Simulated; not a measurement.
## 1T-PtSe2 bilayer, AB: dipole of the cell against applied field, fitted and tested on a withheld row

System: 1T-PtSe2 bilayer, AB, 4 Se and 2 Pt in the cell. Cell as run: a = 3.708, b = 3.708, c = 26.216 Å, angles 90.0, 90.0, 120.0°, 6 atoms. From the study “1T-PtSe2 bilayer (AB) in a perpendicular field”.

Method: plane-wave DFT, PBE-D3(BJ), built-in PAW (set soft_1); response to a field along the normal, atoms held; PAW set soft_1. The program's warnings: xc potential rough in thin density. Semilocal functionals give gaps that are too small, and excitons are not included. Spin-orbit coupling is left out, which matters for the bands of elements this heavy.

Computed values, one withheld:

```tsv
applied field (V/Å)	dipole of the cell (e·Å)
-0.3	-0.1987
-0.1	?
0	0.0000
0.1	0.0662
0.5	0.3316
```

Q: What dipole of the cell should the row at applied field = -0.1 V/Å hold? Fit a suitable law to the other rows.

**Law.** In a weak field the induced dipole is proportional to the field, so the points should lie on a straight line whose intercept is the permanent dipole. In symbols, p = c0 + c1 F, with dipole of the cell in e·Å.

**Fit.** Least squares on 4 rows: the means are 0.075 for F and 0.049775 for the value; the sums about the means are Sxx = 0.3275 and Sxy = 0.217097. So c1 = Sxy/Sxx = 0.662893 and c0 = 0.049775 − c1 × 0.075 = 5.8015e-5.

```tsv
applied field (V/Å)	computed	fit	computed − fit
-0.3	-0.1987	-0.19881	0.00011
0	0.0000	0.00006	-0.00006
0.1	0.0662	0.06635	-0.00015
0.5	0.3316	0.33150	0.00010
```

The slope, 0.663 e Å²/V, is the response of the cell; times 14.40 eV Å it is a polarisability volume α of 9.55 Å³. Over the cell's area of 11.91 Å², 4πα/A = 10.1 Å, which in a slab model is d (1 − 1/ε).

**Prediction.** At applied field = -0.1 V/Å the law predicts -0.06623 e·Å. The computed value is -0.0662 e·Å, within one unit of its last digit of the prediction. The row lies between fitted rows, so this is an interpolation. The miss is of the size of the rounding of the printed values.

Wall times in the study that this comes from, which may hold more runs than are used here (PBE-D3(BJ), PtSe2, 6 atoms, k-mesh 12×12×1, cutoff 420 eV), all on 4 threads of Arm Neoverse V1, shared host:

| run | runs | wall time |
| --- | --- | --- |
| SCF, bands and DOS | 2 | 39 to 42 s each |
| SCF and bands | 3 | 27 to 28 s each |

[Logs are printed without paths, hosts, clocks, repeated set-up lines and the standing remarks that a program may print on its own settings, such as how far it seeks lower states.]

[Hosts, paths, dates, database ids (printed as entryN), source tags and the programs' standing remarks are cut or masked in the printed files.]

[Maps of the electrostatic potential energy from the program leave out the sawtooth potential of an applied field or a dipole correction, so their vacuum need not be flat; planar profiles and work functions include it.]
